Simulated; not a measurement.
Computed results, one entry a study.

```
Alpha-Ga2Se3 ferroelectric layer monolayer in a perpendicular field
1.0
     3.79146    0.00000    0.00000
    -1.89573    3.28350    0.00000
     0.00000    0.00000   24.34165
Se Ga
3 2
Direct
  0.00000 0.00000 0.36974
  0.33333 0.66667 0.51337
  0.00000 0.00000 0.63026
  0.33333 0.66667 0.41715
  0.66667 0.33333 0.57875
# method: plane-wave DFT, PBE-D3(BJ), built-in PAW (set soft_1); PAW set soft_1 (and 1 further level or step)
# program: unnamed code
# settings of one run: cutoff 420 eV, 12×12×1 k-mesh, smearing width 0.02585 eV, 1 layers, stack alpha-Ga2Se3 ferroelectric layer monolayer, PAW set soft 1
# cost: 4 runs, 4.6 min in all on 2 threads of Arm Neoverse V1, shared host (the runs of this entry)
# notes: The program’s warnings: xc potential rough in thin density. Semilocal functionals give gaps that are too small, and excitons are not included. Spin-orbit coupling is left out.
# gap without field: 1.04 eV
# ionisation energy, upper face: 6.00 eV
# electron affinity, upper face: 4.96 eV
# step between the vacuum levels: 1.15 eV
# equivalent conductor thickness, atoms held: 8.22 Å
```

[Logs are printed without paths, hosts, clocks, repeated set-up lines and the standing remarks that a program may print on its own settings, such as how far it seeks lower states.]

[Hosts, paths, dates, database ids (printed as entryN), source tags and the programs' standing remarks are cut or masked in the printed files.]

[Maps of the electrostatic potential energy from the program leave out the sawtooth potential of an applied field or a dipole correction, so their vacuum need not be flat; planar profiles and work functions include it.]
